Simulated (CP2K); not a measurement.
# NEXAFS of phenol from linear-response TDDFT

Wanted: line positions and strengths at the O K edge of phenol.

Main program and level: CP2K 2026.2; linear-response TDDFT with core-valence separation, all-electron GAPW.

## (1) Set-up

Bond lengths: O1–C2 1.364 Å, C2–C3 1.390 Å, C3–C4 1.395 Å, C4–C5 1.395 Å, C5–C6 1.396 Å, C2–C7 1.392 Å, C6–C7 1.396 Å, O1–H8 0.971 Å, C3–H9 1.086 Å, C4–H10 1.087 Å, C5–H11 1.087 Å, C6–H12 1.087 Å, C7–H13 1.085 Å. Angles: O1–C2–C3 117.8°, O1–C2–C7 121.4°, C3–C2–C7 120.9°, C2–O1–H8 108.5°, C2–C3–C4 119.7°, C2–C3–H9 120.0°, C4–C3–H9 120.3°, C3–C4–C5 119.9°, C3–C4–H10 119.9°, C5–C4–H10 120.1°, C4–C5–C6 120.0°, C4–C5–H11 119.9°, C6–C5–H11 120.0°, C5–C6–C7 120.1°.

## (2) Relaxing the start structure

The start structure is a rough guess, built from the bonding pattern.

run.inp reads:

```
&GLOBAL
  PROJECT mol
  RUN_TYPE GEO_OPT
  PRINT_LEVEL LOW
  PREFERRED_DIAG_LIBRARY SCALAPACK
&END GLOBAL
&MOTION
  &GEO_OPT
    OPTIMIZER BFGS
    MAX_ITER 60
    MAX_FORCE 6.0E-4
    MAX_DR 6.0E-3
    RMS_DR 3.0E-3
  &END GEO_OPT
&END MOTION
&FORCE_EVAL
  &DFT
    BASIS_SET_FILE_NAME BASIS_MOLOPT_UZH
    POTENTIAL_FILE_NAME POTENTIAL_UZH
    CHARGE 0
    &MGRID
      CUTOFF 320
      REL_CUTOFF 40
    &END MGRID
    &SCF
      EPS_SCF 1.0E-6
      MAX_SCF 60
    &END SCF
    &XC
      &XC_FUNCTIONAL PBE
      &END XC_FUNCTIONAL
    &END XC
  &END DFT
  &SUBSYS
    &CELL
      ABC 13 13 13
      PERIODIC XYZ
    &END CELL
    &TOPOLOGY
      &CENTER_COORDINATES
      &END CENTER_COORDINATES
    &END TOPOLOGY
    &COORD
      O     2.438300   -0.394200   -0.341700
      C     1.101900   -0.192000   -0.160600
      C     0.234200   -1.204000   -0.555900
      C    -1.140500   -1.038900   -0.388900
      C    -1.637600    0.137800    0.172500
      C    -0.759900    1.149200    0.566800
      C     0.616500    0.985900    0.400500
      H     2.914000    0.389600   -0.022300
      H     0.627600   -2.117500   -0.992300
      H    -1.822500   -1.827100   -0.696300
      H    -2.709100    0.266400    0.302700
      H    -1.150000    2.064700    1.003900
      H     1.287100    1.780200    0.711500
    &END COORD
    &KIND O
      BASIS_SET TZV2P-MOLOPT-PBE-GTH-q6
      POTENTIAL GTH-PBE-q6
    &END KIND
    &KIND C
      BASIS_SET TZV2P-MOLOPT-PBE-GTH-q4
      POTENTIAL GTH-PBE-q4
    &END KIND
    &KIND H
      BASIS_SET TZV2P-MOLOPT-PBE-GTH-q1
      POTENTIAL GTH-PBE-q1
    &END KIND
  &END SUBSYS
&END FORCE_EVAL
```

Launch:

```sh
$ OMP_NUM_THREADS=4 cp2k.psmp -i run.inp -o run.out
```

Numbers of over 12 decimals in the logs are rounded to 6 here.

What it wrote:

```text
 [... set-up and first SCF ...]
    16 DIIS/Diag.  0.37E-06    0.8     0.00000071       -53.7121756250 -9.41E-12
  *** SCF run converged in    16 steps ***
  Electronic density on regular grids:        -35.9999999551        0.0000000449
  Core density on regular grids:               35.9999999975       -0.0000000025
  Total charge density on r-space grids:        0.0000000424
  Total charge density g-space grids:           0.0000000424
  Overlap energy of the core charge distribution:               3.16934e-06
[...]
Total charge density on r-space grids:        0.0000000524
  Total charge density g-space grids:           0.0000000524
  Overlap energy of the core charge distribution:               2.86509e-06
  Self energy of the core charge distribution:               -129.969787
  Core Hamiltonian energy:                                     39.841997
  Hartree energy:                                              52.489291
  Exchange-correlation energy:                                -16.074432
  Total energy:                                               -53.712928
 ENERGY| Total FORCE_EVAL ( QS ) energy [hartree]            -53.712928
```

Wall time 81 s (4 threads of Arm Neoverse V2, shared host); peak memory 1.3 GiB; 3.2 min of CPU time.

The optimisation converged. Bond lengths (Å): O1–C2 1.379, C2–C3 1.400, C2–C7 1.400, C3–C4 1.396, C4–C5 1.400, C5–C6 1.398, C6–C7 1.397, O–H 0.973, C–H 1.089 to 1.092.

## (3) O K edge, PBEh(45%), aug-cc-pVDZ

One atom of each bonding pattern is excited: O1 (bonded to C and H).

run.inp reads:

```
&GLOBAL
  PROJECT mol
  RUN_TYPE ENERGY
  PRINT_LEVEL LOW
  PREFERRED_DIAG_LIBRARY SCALAPACK
&END GLOBAL
&FORCE_EVAL
  &DFT
    BASIS_SET_FILE_NAME EMSL_BASIS_SETS
    POTENTIAL_FILE_NAME POTENTIAL
    AUTO_BASIS RI_XAS MEDIUM
    CHARGE 0
    &MGRID
      CUTOFF 300
      REL_CUTOFF 50
      NGRIDS 5
    &END MGRID
    &QS
      METHOD GAPW
    &END QS
    &POISSON
      PERIODIC NONE
      PSOLVER WAVELET
    &END POISSON
    &SCF
      SCF_GUESS ATOMIC
      EPS_SCF 1.0E-07
      MAX_SCF 60
    &END SCF
    &XC
      &XC_FUNCTIONAL
        &HYB_GGA_XC_PBEH
          _BETA 0.45
        &END HYB_GGA_XC_PBEH
      &END XC_FUNCTIONAL
      &HF
        FRACTION 0.45
        &MEMORY
          MAX_MEMORY 6000
        &END MEMORY
      &END HF
    &END XC
    &XAS_TDP
      &DONOR_STATES
        DEFINE_EXCITED BY_INDEX
        ATOM_LIST 1
        STATE_TYPES 1s
        N_SEARCH 7
        LOCALIZE
      &END DONOR_STATES
      TAMM_DANCOFF T
      N_EXCITED 30
      GRID O 150 200
      &KERNEL
        RI_REGION 3
        &XC_FUNCTIONAL
          &HYB_GGA_XC_PBEH
            _BETA 0.45
          &END HYB_GGA_XC_PBEH
        &END XC_FUNCTIONAL
        &EXACT_EXCHANGE
          FRACTION 0.45
        &END EXACT_EXCHANGE
      &END KERNEL
    &END XAS_TDP
    &LOCALIZE
    &END LOCALIZE
  &END DFT
  &SUBSYS
    &CELL
      ABC 14 14 14
      PERIODIC NONE
    &END CELL
    &TOPOLOGY
      &CENTER_COORDINATES
      &END CENTER_COORDINATES
    &END TOPOLOGY
    &COORD
      O     2.455066   -0.393428   -0.355547
      C     1.105488   -0.188390   -0.162803
      C     0.232012   -1.209105   -0.557007
      C    -1.142463   -1.037197   -0.385478
      C    -1.653354    0.138858    0.175897
      C    -0.771582    1.149028    0.569868
      C     0.606365    0.990063    0.403889
      H     2.933232    0.387361   -0.025623
      H     0.640781   -2.119669   -0.993709
      H    -1.821022   -1.832257   -0.695462
      H    -2.727173    0.264883    0.305460
      H    -1.153351    2.070305    1.009710
      H     1.296001    1.779547    0.710805
    &END COORD
    &KIND O
      BASIS_SET aug-cc-pVDZ
      POTENTIAL ALL
    &END KIND
    &KIND C
      BASIS_SET aug-cc-pVDZ
      POTENTIAL ALL
    &END KIND
    &KIND H
      BASIS_SET aug-cc-pVDZ
      POTENTIAL ALL
    &END KIND
  &END SUBSYS
&END FORCE_EVAL
```

What it wrote:

```text
[banner, memory and clock lines left out]
 [... set-up lines ...]
 [... banner ...]
 TOTAL NUMBERS AND MAXIMUM NUMBERS
  Total number of            - Atomic kinds:                                   3
                             - Atoms:                                         13
                             - Shell sets:                                    86
                             - Shells:                                        93
                             - Primitive Cartesian functions:                161
                             - Cartesian basis functions:                    229
                             - Spherical basis functions:                    215
  Maximum angular momentum of the orbital basis functions:                     2
 SCF PARAMETERS         Density guess:                                    ATOMIC
                        max_scf:                                              60
                        max_scf_history:                                       0
                        max_diis:                                              4
                        eps_scf:                                        1.00E-07
                        eps_scf_history:                                0.00E+00
                        eps_diis:                                       1.00E-01
                        eps_eigval:                                     1.00E-05
                        level_shift [a.u.]:                             0.000000
                        Mixing method:                           DIRECT_P_MIXING
                        No outer SCF
 Extrapolation method: initial_guess
 Number of electrons:                                                         50
 Number of occupied orbitals:                                                 25
 Number of molecular orbitals:                                                25
 Number of orbital functions:                                                215
 Number of independent orbital functions:                                    215
 SCF WAVEFUNCTION OPTIMIZATION
  Step     Update method      Time    Convergence         Total energy    Change
     1 P_Mix/Diag. 0.40E+00   10.6     4.60857955      -309.3211984527 -3.09E+02
     2 P_Mix/Diag. 0.40E+00    2.4     2.66807969      -308.2059138258  1.12E+00
     3 P_Mix/Diag. 0.40E+00    2.5     1.59467942      -307.6966624112  5.09E-01
     4 P_Mix/Diag. 0.40E+00    2.5     0.96249474      -307.4527789355  2.44E-01
     5 P_Mix/Diag. 0.40E+00    2.5     0.58311486      -307.3293871125  1.23E-01
     6 P_Mix/Diag. 0.40E+00    2.5     0.35358928      -307.2638572271  6.55E-02
     7 P_Mix/Diag. 0.40E+00    2.6     0.21703849      -307.2277002255  3.62E-02
     8 P_Mix/Diag. 0.40E+00    2.5     0.13719661      -307.2071854818  2.05E-02
     9 P_Mix/Diag. 0.40E+00    2.5     0.08663578      -307.1953189736  1.19E-02
    10 DIIS/Diag.  0.72E-03    2.5     0.05904563      -307.1883659655  6.95E-03
    11 DIIS/Diag.  0.26E-04    2.5     0.00028227      -307.1781943068  1.02E-02
    12 DIIS/Diag.  0.12E-04    2.5     0.00003736      -307.1781943111 -4.33E-09
    13 DIIS/Diag.  0.72E-05    2.5     0.00002604      -307.1781943113 -1.70E-10
    14 DIIS/Diag.  0.14E-05    2.5     0.00000407      -307.1781943114 -8.40E-11
    15 DIIS/Diag.  0.54E-06    2.5     0.00000085      -307.1781943114 -6.59E-12
    16 DIIS/Diag.  0.69E-06    2.5     0.00000034      -307.1781943114 -3.41E-13
    17 DIIS/Diag.  0.64E-07    2.5     0.00000015      -307.1781943114  5.68E-14
    18 DIIS/Diag.  0.45E-07    2.5     0.00000006      -307.1781943114 -2.84E-13
  *** SCF run converged in    18 steps ***
  Electronic density on regular grids:        -36.9577730616       13.0422269384
  Core density on regular grids:               50.0000000000       -0.0000000000
  Hard and soft densities (Lebedev):         -274.0992630374     -261.0570355291
  Total Rho_soft + Rho1_hard - Rho1_soft      -50.0000005700
  Total charge density (r-space):              -0.0000005700
  Total Rho_soft + Rho0_soft (g-space):        -0.0000006512
  Overlap energy of the core charge distribution:               1.13707e-05
  Self energy of the core charge distribution:               -256.049444
  Core Hamiltonian energy:                                    -47.650344
  Hartree energy:                                              95.917158
  Exchange-correlation energy:                                 -9.854258
  Hartree-Fock Exchange energy:                               -18.646759
  GAPW| Exc from hard and soft atomic rho1:                   -14.529733
  GAPW| local Eh = 1 center integrals:                        -56.364826
  Total energy:                                              -307.178194
  !===========================================================================!
  !                              XAS TDP                                      !
  !    Starting TDDFPT driven X-rays absorption spectroscopy calculations     !
  !===========================================================================!
  # Create and initialize the XAS_TDP environment
 LOCALIZE| The spread relative to a set of orbitals is computed
 LOCALIZE| Orbitals to be localized: Those with index between          1 and        7
 LOCALIZE| Spread defined by the Berry phase operator
 LOCALIZE| Optimal unitary transformation generated by Jacobi algorithm
  XAS_TDP| Reference calculation: Restricted Closed-Shell Kohn-Sham
  XAS_TDP| Tamm-Dancoff Approximation (TDA): On
  XAS_TDP| Transition Dipole Representation: VELOCITY
  XAS_TDP| EPS_PGF_XAS: 1.0E-05 (= EPS_PGF_ORB)
  XAS_TDP| EPS_FILTER: 1.0E-10
  XAS_TDP| Radial Grid(s) Info: Kind,  na,  nr
                                   O, 150, 200
  XAS_TDP| RI Region's Radius:  3.00 Ang
  XAS_TDP| XC Kernel Functional(s) used for the kernel:
 [... set-up lines ...]
  XAS_TDP| Exact Exchange Kernel: Yes
  EXACT_EXCHANGE| Scale: 0.450
  EXACT_EXCHANGE| Potential : Coulomb
  EXACT_EXCHANGE| EPS_SCREENING: 1.0E-08
  XAS_TDP| Overlap matrix occupation:  1.00
  # Localizing core orbitals for better identification
    Spread Functional     sum_in -w_i ln(|z_in|^2)    sum_in w_i(1-|z_in|^2)
                          sum_in w_i(1-|z_in|^2)/n
    Initial Spread (Berry) :                 0.8494865272        0.8482806642
                                             0.1211829520
    Localization by iterative Jacobi rotation
    Localization  for spin   1 converged in      2 iterations
    Spread Functional     sum_in -w_i ln(|z_in|^2)    sum_in w_i(1-|z_in|^2)
                          sum_in w_i(1-|z_in|^2)/n
    Total Spread (Berry) :                   0.6441702526        0.6435970532
                                             0.0919424362
  # Diagonalize localized MOs wrt the KS matrix in the subspace of each excited
    atom for better donor state identification.
  # Assign the relevant subset of the    7  lowest energy MOs to excited atoms
                    Associated    Associated        Distance to   MO spread (Ang^2)
  Spin  MO index    atom index     atom kind    MO center (Ang)   -w_i ln(|z_ij|^2)
     1         1             1             O          1.187E-04           1.498E-02
  # Integrating the xc kernel on the atomic grids ...
      Excited atom, natoms in RI_REGION:
                 1                    7
  # Computing the RI 3-center Coulomb integrals ...
  # Computing the RI 3-center Exchange integrals for batch    1(/   1) of 1 atoms of kind: O
  # Start of calculations for donor state of type 1s for atom   1 of kind O
    The following localized MO(s) have been associated with the donor state(s)
    based on the overlap with the components of a minimal STO basis:
                                             Spin   MO index     overlap(sum)
                                                1          1          0.99529
    The next best overlap for spin 1 is 0.00000 for MO with index    1
    Mulliken population analysis retricted to the associated MO(s) yields:
                                                  Spin  MO index     charge
                                                     1         1      0.995
    Calculations done:
    First singlet XAS excitation energy (eV):                530.802142
  !===========================================================================!
  !     End of TDDFPT driven X-rays absorption spectroscopy calculations      !
  !===========================================================================!
 ENERGY| Total FORCE_EVAL ( QS ) energy [hartree]           -307.178194
```

Wall time 58 s (4 threads); peak memory 2.7 GiB.

215 basis functions. The leading line of an atom is its first one with 35 % of the strongest within 2.5 eV of its lowest line over the strength cut. The first lines with a strength over 0.0015, states within 0.01 eV together:

```
                  atom  energy (eV)  states  strength, one atom
O1 (bonded to C and H)       530.80       1              0.0192
                             531.55       1              0.0101
                             532.96       1              0.0077
                             533.02       1              0.0056
                             533.53       1              0.0122
                             533.71       1              0.0050
                             533.97       1              0.0039
```

On this uncorrected scale the thresholds (GW2X ionisation energy less its shift, from the run below) lie at O1 534.0 eV; lines above them are discretised continuum.

Broadened with Gaussians of full width 0.5 eV, alike atoms added (oscillator strength per eV; rows of zeros left out):

```
E (eV)    sum
530.25  0.001
530.50  0.013
530.75  0.035
531.00  0.024
531.25  0.011
531.50  0.019
531.75  0.012
532.00  0.002
532.50  0.002
532.75  0.014
533.00  0.026
533.25  0.022
533.50  0.031
533.75  0.032
534.00  0.026
534.25  0.013
534.50  0.005
534.75  0.008
535.00  0.024
535.25  0.025
535.50  0.008
535.75  0.005
536.00  0.008
536.25  0.012
536.50  0.013
536.75  0.007
537.00  0.008
537.25  0.016
537.50  0.012
537.75  0.004
538.00  0.001
```

## (4) GW2X correction, O K edge

Changed: GW2X switched on. The orbitals of the earlier run with this functional and basis are copied in, so most of the SCF is skipped.

run.inp, as its differences from that of step 3:

```diff
@@ -25,3 +25,3 @@
     &SCF
-      SCF_GUESS ATOMIC
+      SCF_GUESS RESTART
       EPS_SCF 1.0E-07
@@ -64,2 +64,4 @@
       &END KERNEL
+      &GW2X
+      &END GW2X
     &END XAS_TDP
```

What it wrote:

```text
 [... SCF ...]
 Total energy:                                              -307.178194
 [...]
  # Start of calculations for donor state of type 1s for atom   1 of kind O
    The following localized MO(s) have been associated with the donor state(s)
    based on the overlap with the components of a minimal STO basis:
                                             Spin   MO index     overlap(sum)
                                                1          1          0.99529
    The next best overlap for spin 1 is 0.00000 for MO with index    1
    Mulliken population analysis retricted to the associated MO(s) yields:
                                                  Spin  MO index     charge
                                                     1         1      0.995
    - GW2X correction for donor MO with spin  1 and MO index    1:
                             iteration                convergence (eV)
                                     1                       16.663161
                                     2                        4.449844
                                     3                        0.108368
                                     4                        0.000053
      Final GW2X shift for this donor MO (eV):   5.287422
    Calculations done:
    First singlet XAS excitation energy (eV):                536.089564
    Ionization potentials for XPS (GW2X):                    539.279530
  !===========================================================================!
  !     End of TDDFPT driven X-rays absorption spectroscopy calculations      !
  !===========================================================================!
 ENERGY| Total FORCE_EVAL ( QS ) energy [hartree]           -305.584686
```

The job ended after 18 s (4 threads; peak memory 2.8 GiB; 51 s of CPU time).

The closing ENERGY line (-305.585 Ha) differs from the SCF total energy (-307.178 Ha); it is printed after the GW2X step and isn't used here.

Against PBEh(45%) in aug-cc-pVDZ, the leading line moves by +5.29 eV, to 536.09 eV.

```
atom  GW2X shift (eV)  core ionisation energy (eV)  leading line (eV)  term value (eV)
  O1             5.29                       539.28             536.09             3.19
```

## (5) Another functional, O K edge

Changed: functional from PBEh(45%) to PBEh(60%).

run.inp, as its differences from that of step 3:

```diff
@@ -32,3 +32,3 @@
         &HYB_GGA_XC_PBEH
-          _BETA 0.45
+          _BETA 0.60
         &END HYB_GGA_XC_PBEH
@@ -36,3 +36,3 @@
       &HF
-        FRACTION 0.45
+        FRACTION 0.6
         &MEMORY
@@ -57,3 +57,3 @@
           &HYB_GGA_XC_PBEH
-            _BETA 0.45
+            _BETA 0.60
           &END HYB_GGA_XC_PBEH
@@ -61,3 +61,3 @@
         &EXACT_EXCHANGE
-          FRACTION 0.45
+          FRACTION 0.6
         &END EXACT_EXCHANGE
```

What it wrote:

```text
 [... SCF ...]
 Total energy:                                              -307.198960
 [...]
  # Start of calculations for donor state of type 1s for atom   1 of kind O
    The following localized MO(s) have been associated with the donor state(s)
    based on the overlap with the components of a minimal STO basis:
                                             Spin   MO index     overlap(sum)
                                                1          1          0.99594
    The next best overlap for spin 1 is 0.00000 for MO with index    1
    Mulliken population analysis retricted to the associated MO(s) yields:
                                                  Spin  MO index     charge
                                                     1         1      0.996
    Calculations done:
    First singlet XAS excitation energy (eV):                536.908237
  !===========================================================================!
  !     End of TDDFPT driven X-rays absorption spectroscopy calculations      !
  !===========================================================================!
 ENERGY| Total FORCE_EVAL ( QS ) energy [hartree]           -307.198960
```

Run time: 60 s. Hardware: 4 threads; peak memory 2.7 GiB; 2.8 min of CPU time.

Against PBEh(45%) in aug-cc-pVDZ, the leading line moves by +6.11 eV, to 536.91 eV; the strength of O1's goes from 0.0192 to 0.0273. The next line of O1 over the strength cut lies 1.38 eV higher, against 0.75.

(Part 1 of 2 ends here.)

[Banner, clock and machine lines of the logs are left out without a mark of their own.]

[Logs are printed without paths, hosts, clocks, repeated set-up lines and the standing remarks that a program may print on its own settings, such as how far it seeks lower states.]

[Hosts, paths, dates, database ids (printed as entryN), source tags and the programs' standing remarks are cut or masked in the printed files.]
